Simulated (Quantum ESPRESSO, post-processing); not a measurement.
# puckered GeS, 1 layer: a series in strain along the first axis, part 2 of 2

What law, if any, do the results for puckered GeS, 1 layer follow against strain along the first axis?

Quantum ESPRESSO 7.5; plane-wave DFT, PBE, GBRV ultrasoft pseudopotentials.

So far. Step 7 (Relaxing the ions, -3 %): The relaxation lowers the energy by 4 meV an atom. Step 9 (Relaxation with pw.x, 3 %): The relaxation lowers the energy by 4 meV an atom.

**11. Relaxing the ions, 4 %**

Contents of m8.relax.in:

```
&control
  prefix = 'm8.relax'
  outdir = './out'
  pseudo_dir = './pseudo'
  nstep = 40
  forc_conv_thr = 0.0003
  calculation = 'relax'
  tstress = .true.
/
&system
  ibrav = 0
  nat = 4
  ntyp = 2
  ecutwfc = 50
  ecutrho = 250
  occupations = 'smearing'
  smearing = 'fd'
  degauss = 0.002
/
&electrons
  conv_thr = 1e-09
  mixing_beta = 0.4
  electron_maxstep = 120
  mixing_mode = 'plain'
/
&ions
/
ATOMIC_SPECIES
  Ge  72.6300  ge_pbe_v1.4.uspp.F.UPF
  S   32.0600  s_pbe_v1.4.uspp.F.UPF
CELL_PARAMETERS angstrom
  4.69520297480000 0.00000000000000 0.00000000000000
  0.00000000000000 3.64039301200000 0.00000000000000
  0.00000000000000 0.00000000000000 17.44000000000000
ATOMIC_POSITIONS crystal
  Ge  0.068135627500 0.000000000000 0.426337155400
  S   0.431864372500 0.500000000000 0.439249835700
  S   0.931864372500 0.000000000000 0.560750164300
  Ge  0.568135627500 0.500000000000 0.573662844600
K_POINTS automatic
  8 8 1 0 0 0
```

Run with:

```
OMP_NUM_THREADS=1 mpirun -n 4 pw.x -nk 4 -in m8.relax.in > m8.relax.out
```

It took 7.3 min on 4 MPI ranks of Arm Neoverse V1, shared host; peak memory 0.97 GiB.

The steps of the relaxation:

```
step  energy less that of the first step (eV)  largest force (eV/Å)
   1                                   0.0000                0.3761
   2                                  -0.0095                0.2983
   3                                  -0.0174                0.2086
   4                                  -0.0242                0.0790
   5                                  -0.0253                0.0327
   6                                  -0.0254                0.0310
   7                                  -0.0254                0.0298
   8                                  -0.0256                0.0279
   9                                  -0.0257                0.0253
  10                                  -0.0260                0.0211
  11                                  -0.0262                0.0149
  12                                  -0.0264                0.0061
```

The atoms that moved most (Å):

```
atom      dx     dy      dz  length
  S2  -0.037  0.000   0.023   0.043
  S3  -0.037  0.000  -0.023   0.043
 Ge1   0.037  0.000   0.000   0.037
 Ge4   0.037  0.000   0.000   0.037
```

Final coordinates:

```xyz
4
Lattice="4.6952 0.0000 0.0000 0.0000 3.6404 0.0000 0.0000 0.0000 17.4400" Properties=species:S:1:pos:R:3
Ge    0.3565    0.0000    7.4354
S     1.9911    1.8202    7.6835
S     4.3387    0.0000    9.7565
Ge    2.7041    1.8202   10.0046
```

The relaxation lowers the energy by 7 meV an atom.

Read from the output:

- free energy: -6470.4042 eV
- Fermi energy: -0.7992 eV

**12. Self-consistent run, 4 %**

Contents of m8.scf.in:

```
&control
  prefix = 'm8.scf'
  outdir = './out'
  pseudo_dir = './pseudo'
  calculation = 'scf'
  tprnfor = .true.
/
&system
  ibrav = 0
  nat = 4
  ntyp = 2
  ecutwfc = 40
  ecutrho = 200
  occupations = 'smearing'
  smearing = 'fd'
  degauss = 0.002
  nbnd = 24
/
&electrons
  conv_thr = 1e-09
  mixing_beta = 0.4
  electron_maxstep = 120
  mixing_mode = 'plain'
/
ATOMIC_SPECIES
  Ge  72.6300  ge_pbe_v1.4.uspp.F.UPF
  S   32.0600  s_pbe_v1.4.uspp.F.UPF
CELL_PARAMETERS angstrom
  4.69520297480000 0.00000000000000 0.00000000000000
  0.00000000000000 3.64039301200000 0.00000000000000
  0.00000000000000 0.00000000000000 17.44000000000000
ATOMIC_POSITIONS crystal
  Ge  0.075928590300 0.000000000000 0.426344097200
  S   0.424071409700 0.500000000000 0.440564930500
  S   0.924071409700 0.000000000000 0.559435069500
  Ge  0.575928590300 0.500000000000 0.573655902800
K_POINTS automatic
  8 8 1 0 0 0
```

Run with:

```
OMP_NUM_THREADS=1 mpirun -n 4 pw.x -nk 4 -in m8.scf.in > m8.scf.out
```

Elapsed: 40 s, on 4 MPI ranks; peak memory 0.59 GiB; 2.7 min of CPU time.

Read from the output:

- free energy: -6470.3924 eV
- Fermi energy: -0.7988 eV
- valence top, on the run's zero: -1.780 eV
- conduction bottom, on the run's zero: 0.07966 eV
- gap by band count: 1.859 eV

**13. The series side by side**

The series in one table, energies over the lowest:

```
strain along the first axis  energy (eV)  gap along the path (eV)  upper vacuum level over the valence top of the mesh (eV)  lower vacuum level over that top (eV)
                       -4 %       0.0132                    1.519                                                     4.853                                  4.853
                       -3 %       0.0074                    1.589                                                     4.927                                  4.927
                       -2 %       0.0034                    1.666                                                     5.003                                  5.003
                       -1 %       0.0010                    1.742                                                     5.075                                  5.075
                        0 %       0.0000                    1.777                                                     5.118                                  5.118
                        1 %       0.0004                    1.802                                                     5.147                                  5.147
                        2 %       0.0019                    1.821                                                      5.16                                   5.16
                        3 %       0.0044                    1.839                                                     5.171                                  5.171
                        4 %       0.0080                    1.859                                                     5.187                                  5.187
```

**14. The arithmetic**

A parabola through the energies within ±2 % has E = 6.53 eV × ε² -0.037 eV × ε; for the curvature, over A = 16.435 Å² this is 6.53 × 2/16.435 × 16.02 = 13 N/m.

**15. Results**

```
in-plane stiffness along the strain                                     : 13 N/m
gap along the path, at -4 % and at 4 %                                  : 1.52, 1.86 eV
upper vacuum level over the valence top of the mesh, at -4 % and at 4 % : 4.85, 5.19 eV
lower vacuum level over that top, at -4 % and at 4 %                    : 4.85, 5.19 eV
```

**Reading.** The series holds 9 members; in-plane stiffness along the strain: 13 N/m (PBE, GBRV ultrasoft). The energy is lowest near zero strain. From -4 % to 4 % the gap along the path rises from 1.52 to 1.86 eV. From -4 % to 4 % the upper vacuum level over the valence top of the mesh rises from 4.85 to 5.19 eV. From -4 % to 4 % the lower vacuum level over that top rises from 4.85 to 5.19 eV. Semilocal gaps are too small; the 1×1 cell can't ripple over many cells under compression as a free sheet would. No spin-orbit coupling.

[Logs are printed without paths, hosts, clocks, repeated set-up lines and the standing remarks that a program may print on its own settings, such as how far it seeks lower states.]

[Hosts, paths, dates, database ids (printed as entryN), source tags and the programs' standing remarks are cut or masked in the printed files.]

[Maps of the electrostatic potential energy from the unnamed code leave out the sawtooth potential of an applied field or a dipole correction, so their vacuum need not be flat; planar profiles and work functions include it.]
